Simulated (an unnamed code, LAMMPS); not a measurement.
# Free surface of ionic liquid triethylsulfonium formate with water at 380 K (81 atoms): cheaper and dearer calculations compared, part 3 of 4

Aim: see how far forces, energy and gap of free surface of ionic liquid triethylsulfonium formate with water at 380 K (81 atoms) move when the settings change, and what each change costs. A setting counts as converged where the r.m.s. difference of forces stays under 1 % of the r.m.s. force.

unnamed code; Kohn-Sham DFT, PBE+D3(BJ), PAW (set soft_2), plane waves.

The cell: 21 C, 3 S, 50 H and 7 O. The network of contacts between molecules at the start is that of the classical potential that made the cell. The Brillouin zone is sampled at Γ only, in a cell whose shortest periodic width is 9 Å.

So far. Step 7 (Support functions high): The refusal is over memory: the job needs 9.29 GiB where 8.00 GiB were allowed.

## (8) Norm-conserving potentials (1240 eV)

Another set of potentials is tried, to see how much of the result hangs on them. Both sets freeze the same number of core electrons. Besides, the cutoff goes from 420 to 1240 eV.

This step: Kohn-Sham DFT, PBE+D3(BJ), norm-conserving pseudopotentials, plane waves (unnamed code).

input.yaml

```yaml
crystal:
  lattice:
    - [8.66843, 0.0, 0.0]
    - [0.0, 8.66843, 0.0]
    - [0.0, 0.0, 21.47169]
  atoms:
    [... the 81 atom lines of step 3 ...]
kpoints:
  mp_grid: { grid: [1, 1, 1] }
hamiltonian:
  xc: pbe
  dispersion: d3bj
  pseudopotentials: { kind: nc }
scf:
  occupations: { method: fermi_dirac, width: 0.025 }
output:
  forces: true
  populations: true
  dos:
    method: { smearing: { sigma: 0.15 } }
    de: 0.1
    projected: { site_lists: { C: [C], H: [H], O: [O], S: [S] } }
  eigenvalues: true
```

Started as:

```bash
$ dft run input.yaml --threads 4 --pin off --max-ram 8192MiB --backend cpu --events-out ev --progress --plain --runs-dir out
```

What it wrote:

```text
[...]
Crystal: 81 atoms, lattice volume = 1613.419 Å³
Basis set: ecut = 1240 eV, 159823 PW (Γ), exchange–correlation on 200×200×500 points (8 copies of the dense FFT grid, shifted against one another)
Bands: 178, of which v1, the nominal top of the filled ones, is band 97 counted from 1 (96 counted from 0)
Symmetry: 1 space group operations
[...]
k-points: 1
[...]
SCF iter   1: F=—  HF=-8439.788587 eV  |F-HF|=—  |Δ(HF+E_count)|=         —  Δρ=9.06e-2  dr2=1.49e2  ethr=3.10e-3  ⟨swp⟩=8.0  Hψ=1127  notcnv=0  defer=44
[...]
SCF iter  11: F=—  HF=-8389.466838 eV  |F-HF|=—  |Δ(HF+E_count)|=   9.24e-9  Δρ=6.18e-6  dr2=4.82e-7  ethr=1.85e-9  ⟨swp⟩=3.0  Hψ=200  notcnv=0  defer=75
SCF iter  12: F=-8389.466838 eV  HF=-8389.466838 eV  |F-HF|=2.09e-8  |Δ(HF+E_count)|=   1.43e-8  Δρ=1.73e-6  dr2=2.66e-8  ethr=5.15e-11  ⟨swp⟩=24.0  Hψ=2230  notcnv=0
SCF 1 converged in 12 iterations: F = -8389.466838 eV  dr2 = 2.66e-8
SCF converged after 12 iterations
Free energy (F): -8389.466838 eV
[...]
Internal energy: -8389.466838 eV  (E = F + TS)
E sigma→0 (E₀):  -8389.466838 eV
Fermi energy:    -0.737292 eV
[...]
Σ components = -8389.466838   (vs F -8389.466838, Δ=0.00e0)
--- Forces (eV/Å), atoms counted from 1 ---
  atom   1  C      0.29771520    -0.39477247     0.51665772
  atom   2  C     -0.76653268     0.06484380     0.13285743
  atom   3  S     -0.52330065     1.39683000     1.27490416
  atom   4  C      0.97398438    -0.64389538     2.41379257
[...]
atom  81  H     -0.89299297     0.40697892    -1.40479105
  max |Σ_I F_I| component: 7.67e-5 eV/Å
--- Band table (eV) ---
[...]
--- Löwdin populations: 81 sites ---
  site symbol       q [e]
     0      C      4.4381
     1      C      4.3251
     2      S      5.1672
[...]
80      H      0.6004
  spilling = 0.016140 (of n_electrons = 194.000000)
```

The job ended after 67 s (4 threads of Arm Neoverse V1, shared host; peak memory 4.6 GiB; 4.4 min of CPU time).

Forces differ from the reference by 11 meV/Å r.m.s., 1.1 % of their size. It took 67 s and 12 cycles; the reference's time can't be set against it, since the two runs asked for unlike analyses.

## (9) Functional HSE06+D3(BJ)

HSE06 mixes in a quarter of exact exchange at short range, which counters self-interaction, at a higher cost. Besides, the parameters of the dispersion term change with the functional.

This step: Kohn-Sham DFT, HSE06+D3(BJ), PAW (set soft_2), plane waves (unnamed code).

input.yaml: that of step 8 with these lines changed.

```diff
@@ -10,5 +10,4 @@
 hamiltonian:
-  xc: pbe
+  xc: hse06
   dispersion: d3bj
-  pseudopotentials: { kind: nc }
 scf:
@@ -19,3 +18,3 @@
   dos:
-    method: { smearing: { sigma: 0.15 } }
+    method: { smearing: { sigma: 0.1 } }
     de: 0.1
```

What it wrote:

```text
exact exchange: scf.exx.singularity resolves to wigner_seitz, which cuts the screened interaction at the faces of the exchange supercell's Wigner-Seitz cell, so that each pair interacts once, at the shortest of its separations (the periodic images that this leaves out come, [...]
[...]
Crystal: 81 atoms, lattice volume = 1613.419 Å³
Basis set: ecut = 420 eV, 31607 PW (Γ), exchange–correlation on 120×120×288 points (8 copies of the dense FFT grid, shifted against one another)
Bands: 178, of which v1, the nominal top of the filled ones, is band 97 counted from 1 (96 counted from 0)
Symmetry: 1 space group operations
[...]
k-points: 1
[...]
SCF iter   1: F=—  HF=-12745.100678 eV  |F-HF|=—  |Δ(HF+E_count)|=         —  Δρ=6.94e-3  dr2=1.85e0  ethr=1.77e-3  ⟨swp⟩=13.0  Hψ=1310  notcnv=0  reapply=1
[...]
SCF iter   6: F=—  HF=-12744.337210 eV  |F-HF|=—  |Δ(HF+E_count)|=   9.24e-5  Δρ=1.64e-4  dr2=2.86e-4  ethr=1.35e-6  ⟨swp⟩=6.0  Hψ=343  notcnv=0  defer=2
SCF iter   7: F=-12744.337325 eV  HF=-12744.337350 eV  |F-HF|=2.54e-5  |Δ(HF+E_count)|=   1.40e-4  Δρ=7.65e-5  dr2=7.93e-5  ethr=1.47e-7  ⟨swp⟩=6.0  Hψ=384  notcnv=0  defer=1
SCF 1 stopped early in 7 iterations: F = -12744.337325 eV  dr2 = 7.93e-5
[...]
Exchange kernel: α = 0.2500, screened, ω = 0.2079 Å⁻¹, Wigner–Seitz truncation, v(0) = 890.5823 eV·Å³, q-mesh 1×1×1, nearest image of the exchange supercell L = 8.67 Å, pair-density grid 45×45×108, without the augmentation charges, whose exchange is taken in its separable form (sized by the pseudopotential files, 60×60×144 at the most)
Frozen-core exchange: fock
SCF iter   1: F=—  HF=-12746.240917 eV  |F-HF|=—  |Δ(HF+E_count)|=         —  Δρ=4.37e-3  dr2=2.59e-1  ethr=4.09e-7  ⟨swp⟩=17.0  Hψ=1232  notcnv=0
[...]
SCF iter   6: F=—  HF=-12746.207395 eV  |F-HF|=—  |Δ(HF+E_count)|=   1.93e-3  Δρ=2.63e-4  dr2=1.12e-3  ethr=3.11e-7  ⟨swp⟩=6.0  Hψ=367  notcnv=0  defer=2
SCF iter   7: F=-12746.207099 eV  HF=-12746.207107 eV  |F-HF|=8.28e-6  |Δ(HF+E_count)|=   2.88e-4  Δρ=4.41e-5  dr2=2.33e-5  ethr=3.11e-7  ⟨swp⟩=5.0  Hψ=327  notcnv=0  defer=1
SCF 2 stopped early in 7 iterations: F = -12746.207099 eV  dr2 = 2.33e-5
  Residual-converged pass: ⟨swp⟩=5.0  Hψ=444  notcnv=0  max |occ|·‖R‖ = 5.8e-6 eV (tolerance 6.7e-6 eV)  dr2=2.32e-5  dr2_onsite=7.10e-7  max |Δocc| = 0.0e0
[...]
hybrid outer 1: dexx = +6.116e-2 eV, tail = 7.73e-5 eV
[...]
Frozen-core exchange: fock
SCF iter   1: F=—  HF=-12746.206810 eV  |F-HF|=—  |Δ(HF+E_count)|=         —  Δρ=4.40e-5  dr2=2.64e-5  ethr=1.99e-7  ⟨swp⟩=11.0  Hψ=656  notcnv=0
[...]
SCF iter   5: F=-12746.206805 eV  HF=-12746.206805 eV  |F-HF|=3.26e-9  |Δ(HF+E_count)|=   3.87e-8  Δρ=7.27e-7  dr2=8.66e-9  ethr=7.99e-11  ⟨swp⟩=5.0  Hψ=311  notcnv=0  defer=1
SCF 3 converged in 5 iterations: F = -12746.206805 eV  dr2 = 8.66e-9
[...]
hybrid outer 2: dexx = +1.361e-6 eV, tail = 2.22e-8 eV, Δε = 2.64e-3 eV (about 5.99e-5 eV left of the loop's levels), ΔF = 1.41e-2 eV/Å (tail 1.42e-3)
[...]
Frozen-core exchange: fock
SCF iter   1: F=—  HF=-12746.206805 eV  |F-HF|=—  |Δ(HF+E_count)|=         —  Δρ=1.15e-6  dr2=1.11e-8  ethr=5.72e-11  ⟨swp⟩=15.0  Hψ=692  notcnv=0
[...]
SCF iter   2: F=-12746.206805 eV  HF=-12746.206805 eV  |F-HF|=4.84e-10  |Δ(HF+E_count)|=   2.77e-9  Δρ=3.99e-7  dr2=1.08e-9  ethr=5.53e-12  ⟨swp⟩=4.0  Hψ=320  notcnv=0
SCF 4 converged in 2 iterations: F = -12746.206805 eV  dr2 = 1.08e-9
[...]
The result ahead of the solve for the band table, with the exchange loop's own table, told since no file at a place of the run's own has it by now; the run can take it back:
hybrid SCF converged: 3 outer / 14 inner (+7 warm-up), last move |dexx| = 1.21e-9 eV, tail = 2.35e-9 eV
Stability not checked: this state was not tested for a lower state beside it, because the functional holds exact exchange (a hybrid, or Hartree-Fock), whose exchange loop this test does not read (fock_operator; see scf.lower_state_search)
Free energy (F): -12746.206805 eV
Frozen-core exchange: fock
[...]
Internal energy: -12746.206805 eV  (E = F + TS)
E sigma→0 (E₀):  -12746.206805 eV
Fermi energy:    -0.964747 eV
[...]
Σ components = -12746.206805   (vs F -12746.206805, Δ=1.82e-12)
--- Forces (eV/Å), atoms counted from 1 ---
  atom   1  C      0.30548245    -0.36612542     0.48539599
  atom   2  C     -0.74356288     0.02761536     0.24662076
  atom   3  S     -1.02437826     1.52513091     1.30627042
  atom   4  C      0.98236912    -0.65234414     2.55005604
[...]
atom  81  H     -1.15954649     0.39942823    -1.86207199
  max |Σ_I F_I| component: 9.26e-5 eV/Å
--- Band table (eV) ---
[...]
Free energy (F): -12746.206805 eV
Frozen-core exchange: fock
[...]
Internal energy: -12746.206805 eV  (E = F + TS)
E sigma→0 (E₀):  -12746.206805 eV
Fermi energy:    -0.964747 eV
[...]
Σ components = -12746.206805   (vs F -12746.206805, Δ=1.82e-12)
--- Forces (eV/Å), atoms counted from 1 ---
  atom   1  C      0.30548245    -0.36612542     0.48539599
  atom   2  C     -0.74356288     0.02761536     0.24662076
  atom   3  S     -1.02437826     1.52513091     1.30627042
  atom   4  C      0.98236912    -0.65234414     2.55005604
[...]
atom  81  H     -1.15954649     0.39942823    -1.86207199
  max |Σ_I F_I| component: 9.26e-5 eV/Å
--- Band table (eV) ---
[...]
--- Löwdin populations: 81 sites ---
  site symbol       q [e]
     0      C      4.4568
     1      C      4.3371
     2      S      5.1667
[...]
80      H      0.5946
  spilling = 0.015946 (of n_electrons = 194.000000)
```

Run time: 2.3 min. Hardware: 4 threads; peak memory 2.6 GiB; 8.6 min of CPU time.

Forces differ from the reference by 231 meV/Å r.m.s., 23 % of their size; the gap by +1.7 eV. It took 2.3 min and 21 cycles; the reference's time can't be set against it, since the two runs asked for unlike analyses.

Read from the output:

```
free energy                                      : -12746.2068 eV
free energy per atom                             : -157.3606 eV/atom
SCF cycles                                       : 21
r.m.s. force component                           : 1.092 eV/Å
longest force                                    : 4.342 eV/Å
Fermi energy                                     : -0.9647 eV
gap (highest filled to lowest empty level) : 3.158 eV
spilling of the projection                       : 0.01595
```

Length of the force by element and coordination:

| element | coordination | atoms | mean length of the force (eV/Å) | spread | least | most |
| --- | --- | --- | --- | --- | --- | --- |
| C | all | 21 | 2.12 | 1.04 | 0.680 | 4.34 |
| C | 3 | 3 | 1.42 | 0.0206 | 1.39 | 1.44 |
| C | 4 | 18 | 2.24 | 1.07 | 0.680 | 4.34 |
| H | all | 50 | 1.36 | 0.737 | 0.496 | 3.46 |
| O | all | 7 | 1.82 | 0.664 | 0.975 | 2.66 |
| O | 1 | 6 | 1.96 | 0.626 | 0.975 | 2.66 |
| O | 2 | 1 | 1.03 | 0 | 1.03 | 1.03 |
| S | all | 3 | 2.96 | 0.607 | 2.25 | 3.73 |

Löwdin charges by element and coordination (they lack the spilled electrons, 0.038 e an atom on average):

```csv
element,coordination,atoms,mean charge (e),spread,least,most
C,all,21,-0.271,0.309,-0.471,0.483
C,3,3,0.472,0.0096,0.460,0.483
C,4,18,-0.395,0.0626,-0.471,-0.290
H,all,50,0.217,0.0575,0.0255,0.405
O,all,7,-0.625,0.0606,-0.768,-0.586
O,1,6,-0.601,0.0176,-0.630,-0.586
O,2,1,-0.768,0,-0.768,-0.768
S,all,3,0.778,0.0454,0.722,0.833
```

Density of states as counts of states in windows of 1 eV (from the Fermi level), total and the larger projections:

```
from (eV)  to (eV)  total   C p  H s  O p  S p  C s
      -18      -17    0.2   0.0  0.0  0.0  0.0  0.1
      -17      -16    5.8   1.0  1.3  0.0  0.0  2.4
      -16      -15    0.0   0.0  0.0  0.0  0.0  0.0
      -15      -14   11.1   2.1  3.6  0.0  0.7  4.5
      -14      -13    6.9   1.7  2.0  0.0  0.4  1.9
      -13      -12    0.0   0.0  0.0  0.0  0.0  0.0
      -12      -11    1.7   0.5  0.3  0.4  0.1  0.2
      -11      -10   19.8  10.6  4.1  0.9  2.4  0.8
      -10       -9   14.6   7.7  3.6  1.4  0.6  0.5
       -9       -8   11.6   7.4  2.9  0.5  0.3  0.1
       -8       -7   28.3  15.3  6.0  3.7  1.8  0.1
       -7       -6   34.0  15.0  8.4  5.7  3.5  0.1
       -6       -5    7.9   2.9  1.5  2.9  0.3  0.0
       -5       -4    2.0   0.0  0.0  2.0  0.0  0.0
       -4       -3    1.8   0.0  0.0  1.7  0.0  0.0
       -3       -2   10.1   0.1  0.4  9.4  0.0  0.0
       -2       -1    6.2   0.1  0.8  5.2  0.0  0.0
       -1        1    0.0   0.0  0.0  0.0  0.0  0.0
        1        2    8.8   2.4  0.8  0.0  3.0  1.1
        2        3    8.0   1.2  1.7  0.0  1.2  0.9
        3        4   11.9   1.7  3.1  0.2  0.3  0.8
        4        5   26.3   4.0  5.6  0.8  0.5  1.3
```

Between -24 and -18 eV lie 32 more states.

The levels nearest the highest filled one (over half full), pooled over k-points and spins:

| level less the highest filled one (eV) | occupation |
| --- | --- |
| -1.07 | 2 |
| -0.962 | 2 |
| -0.502 | 2 |
| -0.309 | 2 |
| -0.227 | 2 |
| 0 | 2 |
| 3.16 | 0 |
| 3.26 | 0 |
| 3.41 | 0 |
| 3.47 | 0 |
| 3.58 | 0 |
| 3.74 | 0 |

## (10) Functional revPBE+D3(BJ)

This functional strengthens the gradient correction of exchange, which tends to weaken binding against PBE. Besides, the parameters of the dispersion term change with the functional.

This step: Kohn-Sham DFT, revPBE+D3(BJ), PAW (set soft_2), plane waves (unnamed code).

input.yaml: that of step 9 with these lines changed.

```diff
@@ -10,3 +10,3 @@
 hamiltonian:
-  xc: hse06
+  xc: revpbe
   dispersion: d3bj
@@ -16,3 +16,3 @@
   forces: true
-  populations: true
+  populations: intrinsic
   dos:
```

What it wrote:

```text
[...]
Crystal: 81 atoms, lattice volume = 1613.419 Å³
Basis set: ecut = 420 eV, 31607 PW (Γ), exchange–correlation on 120×120×288 points (8 copies of the dense FFT grid, shifted against one another)
Bands: 178, of which v1, the nominal top of the filled ones, is band 97 counted from 1 (96 counted from 0)
Symmetry: 1 space group operations
[...]
k-points: 1
[...]
SCF iter   1: F=—  HF=-12791.675400 eV  |F-HF|=—  |Δ(HF+E_count)|=         —  Δρ=7.70e-3  dr2=2.07e0  ethr=1.77e-3  ⟨swp⟩=6.0  Hψ=860  notcnv=0  defer=31
[...]
SCF iter   9: F=—  HF=-12790.853663 eV  |F-HF|=—  |Δ(HF+E_count)|=   1.02e-6  Δρ=7.17e-6  dr2=6.73e-7  ethr=1.76e-9  ⟨swp⟩=3.0  Hψ=202  notcnv=0  defer=75
SCF iter  10: F=-12790.853663 eV  HF=-12790.853663 eV  |F-HF|=3.86e-8  |Δ(HF+E_count)|=   1.37e-7  Δρ=2.09e-6  dr2=4.44e-8  ethr=5.15e-11  ⟨swp⟩=15.0  Hψ=1393  notcnv=0
SCF 1 converged in 10 iterations: F = -12790.853663 eV  dr2 = 4.44e-8
[...]
SCF converged after 10 iterations
Free energy (F): -12790.853663 eV
[...]
Internal energy: -12790.853663 eV  (E = F + TS)
E sigma→0 (E₀):  -12790.853663 eV
Fermi energy:    -0.606013 eV
[...]
Σ components = -12790.853663   (vs F -12790.853663, Δ=0.00e0)
--- Forces (eV/Å), atoms counted from 1 ---
  atom   1  C      0.32450286    -0.37435083     0.35987268
  atom   2  C     -0.84417751     0.14653463     0.25065016
  atom   3  S     -0.36369801     1.39693160     1.29845097
  atom   4  C      0.84719871    -0.74760260     2.44272563
[...]
atom  81  H     -0.86372437     0.44102073    -1.37017290
  max |Σ_I F_I| component: 4.41e-5 eV/Å
--- Band table (eV) ---
[...]
--- intrinsic populations: 81 sites ---
  site symbol       q [e]
     0      C      4.5412
     1      C      4.4109
     2      S      5.2177
[...]
80      H      0.6122
  spilling = 0.000000 (of n_electrons = 194.000000)
```

Elapsed: 13 s, on 4 threads; peak memory 1.3 GiB; 47 s of CPU time.

Forces differ from the reference by 65 meV/Å r.m.s., 6.3 % of their size; the gap by -0.032 eV.

## (11) Functional PBEsol+D3(BJ)

PBEsol restores the gradient expansion of exchange for slowly varying densities and usually gives shorter bonds in solids than PBE. Besides, the parameters of the dispersion term change with the functional.

This step: Kohn-Sham DFT, PBEsol+D3(BJ), PAW (set soft_2), plane waves (unnamed code).

input.yaml: that of step 10 with these lines changed.

```diff
@@ -10,3 +10,3 @@
 hamiltonian:
-  xc: revpbe
+  xc: pbesol
   dispersion: d3bj
@@ -18,3 +18,3 @@
   dos:
-    method: { smearing: { sigma: 0.1 } }
+    method: { smearing: { sigma: 0.15 } }
     de: 0.1
```

What it wrote:

```text
[...]
Crystal: 81 atoms, lattice volume = 1613.419 Å³
Basis set: ecut = 420 eV, 31607 PW (Γ), exchange–correlation on 120×120×288 points (8 copies of the dense FFT grid, shifted against one another)
Bands: 178, of which v1, the nominal top of the filled ones, is band 97 counted from 1 (96 counted from 0)
Symmetry: 1 space group operations
[...]
k-points: 1
[...]
SCF iter   1: F=—  HF=-12545.043540 eV  |F-HF|=—  |Δ(HF+E_count)|=         —  Δρ=6.18e-3  dr2=1.60e0  ethr=1.77e-3  ⟨swp⟩=6.0  Hψ=862  notcnv=0  defer=34
[...]
SCF iter   9: F=—  HF=-12544.402378 eV  |F-HF|=—  |Δ(HF+E_count)|=   6.51e-7  Δρ=6.13e-6  dr2=4.60e-7  ethr=3.19e-9  ⟨swp⟩=3.0  Hψ=201  notcnv=0  defer=75
SCF iter  10: F=-12544.402378 eV  HF=-12544.402378 eV  |F-HF|=5.19e-8  |Δ(HF+E_count)|=   2.64e-7  Δρ=1.93e-6  dr2=4.45e-8  ethr=5.15e-11  ⟨swp⟩=22.0  Hψ=1311  notcnv=0
SCF 1 converged in 10 iterations: F = -12544.402378 eV  dr2 = 4.45e-8
[...]
SCF converged after 10 iterations
Free energy (F): -12544.402378 eV
[...]
Internal energy: -12544.402378 eV  (E = F + TS)
E sigma→0 (E₀):  -12544.402378 eV
Fermi energy:    -0.730799 eV
[...]
Σ components = -12544.402378   (vs F -12544.402378, Δ=0.00e0)
--- Forces (eV/Å), atoms counted from 1 ---
  atom   1  C      0.25294128    -0.47543773     0.83980011
  atom   2  C     -0.66187902    -0.21225169    -0.07859604
  atom   3  S     -0.77758873     1.43042800     1.26001622
  atom   4  C      1.30003135    -0.47009290     2.24386559
[...]
atom  81  H     -0.84919925     0.40721419    -1.31995045
  max |Σ_I F_I| component: 8.05e-5 eV/Å
--- Band table (eV) ---
[...]
--- intrinsic populations: 81 sites ---
  site symbol       q [e]
     0      C      4.5642
     1      C      4.4240
     2      S      5.2185
[...]
80      H      0.6063
  spilling = -0.000000 (of n_electrons = 194.000000)
```

The job ended after 12 s (4 threads; peak memory 1.3 GiB).

Forces differ from the reference by 124 meV/Å r.m.s., 12 % of their size; the gap by +0.015 eV.

## (12) Cutoff 350 eV

A lower cutoff means fewer plane waves; the question is what that does to the forces. It goes from 420 to 350 eV.

This step: Kohn-Sham DFT, PBE+D3(BJ), PAW (set soft_2), plane waves (unnamed code).

input.yaml, the sections that differ from step 11:

```yaml
hamiltonian:
  xc: pbe
  dispersion: d3bj
output:
  forces: true
  populations: true
  dos:
    method: { smearing: { sigma: 0.08 } }
    de: 0.1
    projected: { site_lists: { C: [C], H: [H], O: [O], S: [S] } }
  eigenvalues: true
basis:
  ecutwfc: "350 eV"
# crystal, kpoints, scf: as in step 11
```

What it wrote:

```text
Warning: basis.ecutwfc = 350 eV is below the records' recommended 420 eV, and the density's cutoff is lower with it unless basis.ecutrho_ratio is high enough to keep the records' density cutoff: compare with a run at a higher cutoff
[...]
Crystal: 81 atoms, lattice volume = 1613.419 Å³
Basis set: ecut = 350 eV, 23977 PW (Γ), exchange–correlation on 108×108×270 points (8 copies of the dense FFT grid, shifted against one another)
Bands: 178, of which v1, the nominal top of the filled ones, is band 97 counted from 1 (96 counted from 0)
Symmetry: 1 space group operations
[...]
k-points: 1
[...]
SCF iter   1: F=—  HF=-12743.964205 eV  |F-HF|=—  |Δ(HF+E_count)|=         —  Δρ=6.84e-3  dr2=1.80e0  ethr=1.77e-3  ⟨swp⟩=6.0  Hψ=860  notcnv=0  defer=32
[...]
SCF iter   9: F=—  HF=-12743.235657 eV  |F-HF|=—  |Δ(HF+E_count)|=   1.81e-7  Δρ=6.17e-6  dr2=4.62e-7  ethr=2.13e-9  ⟨swp⟩=3.0  Hψ=200  notcnv=0  defer=75
SCF iter  10: F=-12743.235657 eV  HF=-12743.235657 eV  |F-HF|=2.12e-8  |Δ(HF+E_count)|=   9.08e-8  Δρ=1.89e-6  dr2=3.53e-8  ethr=5.15e-11  ⟨swp⟩=18.0  Hψ=1302  notcnv=0
SCF 1 converged in 10 iterations: F = -12743.235657 eV  dr2 = 3.53e-8
[...]
SCF converged after 10 iterations
Free energy (F): -12743.235657 eV
[...]
Internal energy: -12743.235657 eV  (E = F + TS)
E sigma→0 (E₀):  -12743.235657 eV
Fermi energy:    -0.730187 eV
[...]
Σ components = -12743.235657   (vs F -12743.235657, Δ=0.00e0)
--- Forces (eV/Å), atoms counted from 1 ---
  atom   1  C      0.27987909    -0.40630345     0.57948701
  atom   2  C     -0.75127587     0.02992902     0.07434289
  atom   3  S     -0.52001188     1.40364394     1.27621531
  atom   4  C      1.01868293    -0.61557819     2.40879719
[...]
atom  81  H     -0.85884573     0.42055904    -1.34917682
  max |Σ_I F_I| component: 4.91e-5 eV/Å
--- Band table (eV) ---
[...]
--- Löwdin populations: 81 sites ---
  site symbol       q [e]
     0      C      4.4650
     1      C      4.3441
     2      S      5.1705
[...]
80      H      0.5970
  spilling = 0.015460 (of n_electrons = 194.000000)
```

Elapsed: 11 s, on 4 threads; peak memory 1.1 GiB.

The program notes that the cutoff lies under the one recommended for these potentials.

Forces differ from the reference by 24 meV/Å r.m.s., 2.4 % of their size, over a tolerance of 1 %; the energy by +21 meV/atom.

Runs without a result: support functions high (refused); support functions high (refused).

[end of part 3 of 4]

[Logs are printed without paths, hosts, clocks, repeated set-up lines and the standing remarks that a program may print on its own settings, such as how far it seeks lower states.]

[Hosts, paths, dates, database ids (printed as entryN), source tags and the programs' standing remarks are cut or masked in the printed files.]
